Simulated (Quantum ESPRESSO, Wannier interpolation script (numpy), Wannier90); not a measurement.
# 1T TiS2 monolayer: intrinsic spin Hall effect, part 2 of 2

Wanted: a Wannier model of 1T TiS2 monolayer with spin–orbit coupling and its spin Hall conductivity.

Quantum ESPRESSO and Wannier90; PBE, plane waves, spinors with spin–orbit coupling; Wannier interpolation.

So far. Step 3 (Relaxation): Over 8 geometries the lattice constant goes from 3.418 to 3.410 Å and the thickness between the outer atoms from 2.84 to 2.84 Å; the total force ends at 0.0073 eV/Å. Step 4 (Self-consistent run): The run, held to time reversal, converged; its Fermi energy lies at -0.94 eV on this program's zero.

**8. Subspace and localisation**

Level of this step: PBE plane-wave DFT on spinors with spin-orbit coupling, PseudoDojo norm-conserving fully relativistic potentials; Wannier functions (Wannier90).

Wannier90 first disentangles the subspace, then fixes the gauge.

Contents of w.win:

```
num_wann = 28
num_bands = 94
exclude_bands = 1-8
dis_win_max = 20.46
dis_froz_max = 2.15
dis_num_iter = 200
dis_conv_tol = 1e-7
dis_mix_ratio = 0.8
num_iter = 200
conv_tol = 1e-6
conv_window = 4
num_print_cycles = 50
guiding_centres = true
spinors = true
spn_formatted = true
write_u_matrices = true
begin projections
f=-0.000000,-0.000000,0.500000:s;d
f=0.333333,0.666667,0.588550:s;p
f=0.666667,0.333333,0.411450:s;p
end projections
begin unit_cell_cart
ang
 3.40993726 0.00000000 0.00000000
 -1.70496863 2.95309230 0.00000000
 0.00000000 0.00000000 16.06000000
end unit_cell_cart
begin atoms_frac
Ti -0.00000000 -0.00000000 0.50000000
S 0.33333333 0.66666667 0.58854955
S 0.66666667 0.33333333 0.41145045
end atoms_frac
mp_grid = 5 5 1
begin kpoints
 0.0000000000 0.0000000000 0.0000000000
 0.0000000000 0.2000000000 0.0000000000
 0.0000000000 0.4000000000 0.0000000000
 ... (the rest of the uniform mesh)
end kpoints
```

Run with:

```sh
OMP_NUM_THREADS=1 mpirun -n 4 wannier90.x w > wannier90.out
```

The log of the run:

```text
[excerpt: banners, tables of k-points and intermediate centres left out]
                                    SYSTEM
                                    ------
                              Lattice Vectors (Ang)
                    a_1     3.409937   0.000000   0.000000
                    a_2    -1.704969   2.953092   0.000000
                    a_3     0.000000   0.000000  16.060000
                   Unit Cell Volume:     161.72194  (Ang^3)
                        Reciprocal-Space Vectors (Ang^-1)
                    b_1     1.842610   1.063832  -0.000000
                    b_2     0.000000   2.127663   0.000000
                    b_3     0.000000  -0.000000   0.391232
 *----------------------------------------------------------------------------*
 |   Site       Fractional Coordinate          Cartesian Coordinate (Ang)     |
 +----------------------------------------------------------------------------+
 | ti   1   0.00000   0.00000   0.50000   |    0.00000   0.00000   8.03000    |
 | s    1   0.33333   0.66667   0.58855   |   -0.00000   1.96873   9.45211    |
 | s    2   0.66667   0.33333   0.41145   |    1.70497   0.98436   6.60789    |
 *----------------------------------------------------------------------------*
                                ------------
                                K-POINT GRID
                                ------------
             Grid size =  5 x  5 x  1      Total points =   25
 *---------------------------------- MAIN ------------------------------------*
 |  Number of Wannier Functions               :                28             |
 |  Number of Objective Wannier Functions     :                28             |
[... cut ...]
[... further iterations ...]
    100    -0.102E-02     0.0403838878       34.1703790127       1.85  <-- CONV
    150    -0.460E-03     0.0251467179       34.1453793587       2.19  <-- CONV
    200    -0.138E-03     0.0166085466       34.1337770095       2.55  <-- CONV
 Final State
  WF centre and spread    1  (  0.000000, -0.000000, -8.030000 )     2.77530895
  WF centre and spread    2  ( -0.000000,  0.000000,  8.030000 )     2.77530895
  WF centre and spread    3  (  0.000000,  0.000000, -8.030000 )     1.08820372
  WF centre and spread    4  ( -0.000000, -0.000000,  8.030000 )     1.08820372
  WF centre and spread    5  ( -0.000000, -0.000000,  8.030000 )     1.00370208
  WF centre and spread    6  (  0.000000,  0.000000, -8.030000 )     1.00370208
  WF centre and spread    7  (  0.000000, -0.000000,  8.030000 )     1.00214138
  WF centre and spread    8  ( -0.000000,  0.000000,  8.030000 )     1.00214138
  WF centre and spread    9  (  0.000000,  0.000000,  8.030000 )     1.03804949
  WF centre and spread   10  ( -0.000000, -0.000000, -8.030000 )     1.03804949
  WF centre and spread   11  ( -0.000000, -0.000000,  8.030000 )     1.03612128
  WF centre and spread   12  (  0.000000,  0.000000, -8.030000 )     1.03612128
  WF centre and spread   13  ( -0.281574,  1.713911, -6.919985 )     1.14317414
  WF centre and spread   14  ( -0.281565,  1.713908, -6.919991 )     1.14317445
  WF centre and spread   15  ( -0.155389,  1.914965, -6.156259 )     1.13914890
  WF centre and spread   16  ( -0.155395,  1.914959, -6.156261 )     1.13914853
  WF centre and spread   17  (  0.461813,  1.808018, -6.667135 )     1.14039230
  WF centre and spread   18  (  0.461816,  1.808027, -6.667130 )     1.14039258
  WF centre and spread   19  ( -0.020550,  2.440419, -6.753922 )     1.13896539
  WF centre and spread   20  ( -0.020556,  2.440419, -6.753919 )     1.13896546
  WF centre and spread   21  (  1.986535,  1.239184,  6.919990 )     1.14317438
  WF centre and spread   22  (  1.986544,  1.239181,  6.919984 )     1.14317408
  WF centre and spread   23  (  1.860363,  1.038133,  6.156261 )     1.13914857
  WF centre and spread   24  (  1.860357,  1.038127,  6.156258 )     1.13914893
  WF centre and spread   25  (  1.243152,  1.145066,  6.667131 )     1.14039252
  WF centre and spread   26  (  1.243156,  1.145075,  6.667136 )     1.14039224
  WF centre and spread   27  (  1.725524,  0.512673,  6.753919 )     1.13896543
  WF centre and spread   28  (  1.725518,  0.512673,  6.753922 )     1.13896537
  Sum of centres and spreads ( 13.639749, 23.624738, 16.060000 )    34.13377705
         Spreads (Ang^2)       Omega I      =    29.287347079
        ================       Omega D      =     0.029059854
                               Omega OD     =     4.817370076
    Final Spread (Ang^2)       Omega Total  =    34.133777010
 Writing checkpoint file w.chk... done
 *---------------------------------------------------------------------------*
 |                               PLOTTING                                    |
 *---------------------------------------------------------------------------*
 *===========================================================================*
 *===========================================================================*
 All done: wannier90 exiting
```

Numbers from this step:

```
gauge-invariant spread : 29.29 Å²
diagonal spread        : 0.02906 Å²
off-diagonal spread    : 4.817 Å²
total spread           : 34.13 Å²
```

**9. Check of the interpolation**

Before any sum the model is held against the path.

Contents of w.win:

```
(the same file with)
geninterp = true
```

Run with:

```sh
OMP_NUM_THREADS=1 postw90.x w > geninterp.out
```

The log of the run:

```text
[excerpt: banners, tables of k-points and intermediate centres left out]
                                    SYSTEM
                                    ------
                              Lattice Vectors (Ang)
                    a_1     3.409937   0.000000   0.000000
                    a_2    -1.704969   2.953092   0.000000
                    a_3     0.000000   0.000000  16.060000
                   Unit Cell Volume:     161.72194  (Ang^3)
                        Reciprocal-Space Vectors (Ang^-1)
                    b_1     1.842610   1.063832  -0.000000
                    b_2     0.000000   2.127663   0.000000
                    b_3     0.000000  -0.000000   0.391232
 *----------------------------------------------------------------------------*
 |   Site       Fractional Coordinate          Cartesian Coordinate (Ang)     |
 +----------------------------------------------------------------------------+
 | ti   1   0.00000   0.00000   0.50000   |    0.00000   0.00000   8.03000    |
 | s    1   0.33333   0.66667   0.58855   |   -0.00000   1.96873   9.45211    |
 | s    2   0.66667   0.33333   0.41145   |    1.70497   0.98436   6.60789    |
 *----------------------------------------------------------------------------*
 *-------------------------------- POSTW90 -----------------------------------*
 |  Number of Wannier Functions               :                28             |
 |  Number of electrons per state             :                 1             |
 |  Scissor shift applied to conduction bands :             0.000             |
 |  Number of valence bands                   :       not defined             |
 |  Fermi energy (eV)                         :             0.000             |
 |  Output verbosity (1=low, 5=high)          :                 1             |
[... cut ...]
 *----------------------------------------------------------------------------*
 *----------------------------------------------------------------------------*
 *------------------------Generic Band Interpolation--------------------------*
 |  Compute Properties at given k-points      :                 T             |
 |  Calculate band gradients                  :                 F             |
 |  Write data into a single file             :                 T             |
 *----------------------------------------------------------------------------*
 *---------------------------------- K-MESH ----------------------------------*
 +----------------------------------------------------------------------------+
 |                    Distance to Nearest-Neighbour Shells                    |
 |                    ------------------------------------                    |
 |          Shell             Distance (Ang^-1)          Multiplicity         |
 |          -----             -----------------          ------------         |
 +----------------------------------------------------------------------------+
 | The b-vectors are chosen automatically                                     |
 | The following shells are used:                       1,  2                 |
 +----------------------------------------------------------------------------+
 |                        Shell   # Nearest-Neighbours                        |
 |                        -----   --------------------                        |
 |                          1               2                                 |
 |                          2               6                                 |
 +----------------------------------------------------------------------------+
 | Completeness relation is fully satisfied [Eq. (B1), PRB 56, 12847 (1997)]  |
 +----------------------------------------------------------------------------+
 |                  b_k Vectors (Ang^-1) and Weights (Ang^2)                  |
 |                  ----------------------------------------                  |
 |            No.         b_k(x)      b_k(y)      b_k(z)        w_b           |
 |            ---        --------------------------------     --------        |
 +----------------------------------------------------------------------------+
 |                           b_k Directions (Ang^-1)                          |
 |                           -----------------------                          |
 |            No.           x           y           z                         |
 |            ---        --------------------------------                     |
 +----------------------------------------------------------------------------+
 Reading restart information from file w.chk :
 written on   at 23:49:50 ... done
 *---------------------------------------------------------------------------*
 |                      Generic Band Interpolation routines                  |
 *---------------------------------------------------------------------------*
 |                                All done.                                  |
 *---------------------------------------------------------------------------*
 *===========================================================================*
 *===========================================================================*
 All done: postw90 exiting
```

Wannier model against the run's bands. Electronic bands along the path, in eV, zero at the Fermi level; # counts the bands kept:

```
  point     #9    #10    #11    #12    #13    #14   #15   #16
      Γ  -0.10  -0.10  -0.03  -0.03   0.38   0.38  0.38  0.38
halfway  -1.29  -1.29  -1.14  -1.14   0.30   0.30  1.40  1.40
      M  -1.99  -1.99  -1.45  -1.45  -0.01  -0.01  1.41  1.41
halfway  -2.43  -2.43  -2.08  -2.08   0.66   0.66  1.49  1.49
      K  -2.49  -2.49  -2.48  -2.48   1.06   1.06  1.52  1.52
halfway  -2.13  -2.13  -1.16  -1.16   0.71   0.71  1.21  1.21
      Γ  -0.10  -0.10  -0.03  -0.03   0.38   0.38  0.38  0.38
```

The same for DFT:

```
point     #9    #10    #11    #12    #13    #14   #15   #16
    Γ  -0.10  -0.10  -0.03  -0.03   0.38   0.38  0.38  0.38
    M  -2.00  -2.00  -1.47  -1.47  -0.01  -0.01  1.42  1.42
    K  -2.48  -2.48  -2.47  -2.47   1.06   1.06  1.52  1.52
    Γ  -0.10  -0.10  -0.03  -0.03   0.38   0.38  0.38  0.38
```

This step gave:

```
miss along the path near the Fermi energy, r.m.s.  : 0.0054 eV
miss along the path near the Fermi energy, largest : 0.0228 eV
```

**10. Berry-phase sums**

The spin Berry curvature peaks sharply where spin–orbit coupling splits states near the Fermi energy, so the sum is repeated on finer meshes, and a temperature smooths the occupation step.

A script takes Wannier90's subspace and gauge as they are, with no iterations of its own, and reads the exact spin matrices. Pairs of states closer than 0.02 eV are damped in the spin and orbital sums (the key broadening serves the optics alone). Meshes are rounded to multiples of the Wannier mesh, and the results are averaged over the point group, which imposes its zeros and equalities. The cell holds 16.1 Å along the normal, vacuum included. Logs give S/cm of that cell; tables and results give the sheet's conductance, and components with a current or field along the normal have no meaning.

Contents of berry.in:

```
seed = w
model = wannier90
reduce_mesh = true
fermi_energy = -0.87835
temperature = 300
threads = 4
meshes = 55 55 1  120 120 1  175 175 1
outer_window = -14.69 20.46
frozen_window = -14.69 2.15
broadening = 0.1
filled_bands = 16
```

Run with:

```sh
python berry.py berry.in
```

The log of the run:

```text
Wannier interpolation of Berry-phase quantities

 bands 94, functions 28, k-points 25 (5 5 1), neighbours 8
 states in the outer window: 74 to 92; frozen: 22 to 24
 subspace: Omega_I = 29.2873 A^2 [...]; least singular value of the projections 2.90e-01; [...]; share on the trial orbitals 0.9761
 total spread 34.1338 A^2
   n      centre (A)                     spread (A^2)
   1    0.0000    0.0000    8.0300     2.7753
   2    0.0000    0.0000    8.0300     2.7753
   3    0.0000    0.0000    8.0300     1.0882
   4    0.0000    0.0000    8.0300     1.0882
   5    0.0000    0.0000    8.0300     1.0037
   6    0.0000    0.0000    8.0300     1.0037
[...]
sums are averaged over 24 operations of the point group (12 with time reversal)
 model ready after 1 s

 anomalous Hall conductivity at the Fermi level (S/cm)
   mesh            T = 0: yz          zx          xy    |  T: yz          zx          xy       seconds   points summed
   55   55    1          0.0         0.0         0.0  |         0.0         0.0         0.0       1.2      3025
  120  120    1          0.0         0.0         0.0  |         0.0         0.0         0.0       0.7      1525
  175  175    1          0.0         0.0         0.0  |         0.0         0.0         0.0       1.3      3000
 mesh 55 55 1: spin Hall z:xy x:yz y:zx      -0.3       0.4       0.4; orbital    -277.9     -44.1    -476.7; Nernst   0.000   0.000   0.000
 mesh 120 120 1: spin Hall z:xy x:yz y:zx      -0.5       0.4       0.4; orbital    -278.6     -44.0    -475.5; Nernst   0.000   0.000   0.000
 mesh 175 175 1: spin Hall z:xy x:yz y:zx      -0.5       0.4       0.4; orbital    -278.6     -44.0    -475.6; Nernst   0.000   0.000   0.000
 largest part removed by the averaging on the shifted mesh 55 55 1 (noise of model and mesh): ahc 0, shc 0, ohc 16

 at the Fermi level, T = 300 K: states below 16.023, density of states 0.618 /eV a cell
[...]
plasma energies xx yy zz (eV):    0.631    0.631    0.000
[...]
spin Hall conductivity ((hbar/e) S/cm); rows current, columns field
   x         0.0        0.0        0.0
             0.0        0.0        0.4
             0.0       -0.4        0.0
   y         0.0        0.0       -0.4
             0.0        0.0        0.0
             0.4        0.0        0.0
   z         0.0       -0.5        0.0
             0.5        0.0        0.0
             0.0        0.0        0.0
 orbital (atom-centred) Hall conductivity ((hbar/e) S/cm); rows current, columns field
   x      -179.9        0.0        0.0
             0.0      179.9      -44.0
             0.0      475.6        0.0
   y         0.0      179.9       44.0
           179.9        0.0        0.0
          -475.6        0.0        0.0
   z         0.0     -278.6        0.0
           278.6        0.0        0.0
             0.0        0.0        0.0
[...]
hybrid Wannier centres of the lowest 16 bands of the model
   normal  place   least direct gap (eV)   Z2
   b3      0.0          0.401                  0

 done after 5 s
```

Wall time 5 s (4 threads); peak memory 0.19 GiB.

The coarse mesh showed a gap, so the Fermi energy was left as typed; on the dense mesh the bands cross it and the electron count is off, so these sums are not taken as properties.

Read from the output:

* least singular value of the projections: 0.2898
* miss along the path near the Fermi energy, r.m.s.: 0.0054 eV
* miss along the path near the Fermi energy, largest: 0.0228 eV

**11. Summary of results**

```yaml
hall_conductivities: none obtained
```

No Hall value is taken from this chain: the electron count at the typed Fermi energy is off, as told above.

[Logs and program files are shortened in this print: banners, set-up blocks, solver, clock and traceback lines can be left out without a mark of their own.]

[Logs are printed without paths, hosts, clocks, repeated set-up lines and the standing remarks that a program may print on its own settings, such as how far it seeks lower states.]

[Hosts, paths, dates, database ids (printed as entryN), source tags and the programs' standing remarks are cut or masked in the printed files.]

[Where a cell is said to come from a database of computed structures, the database is the Materials Project.]

[Lattice constants of own cells that a recipe calls measured were typed without a cited source.]

[This study's Quantum ESPRESSO runs used version 7.5.]
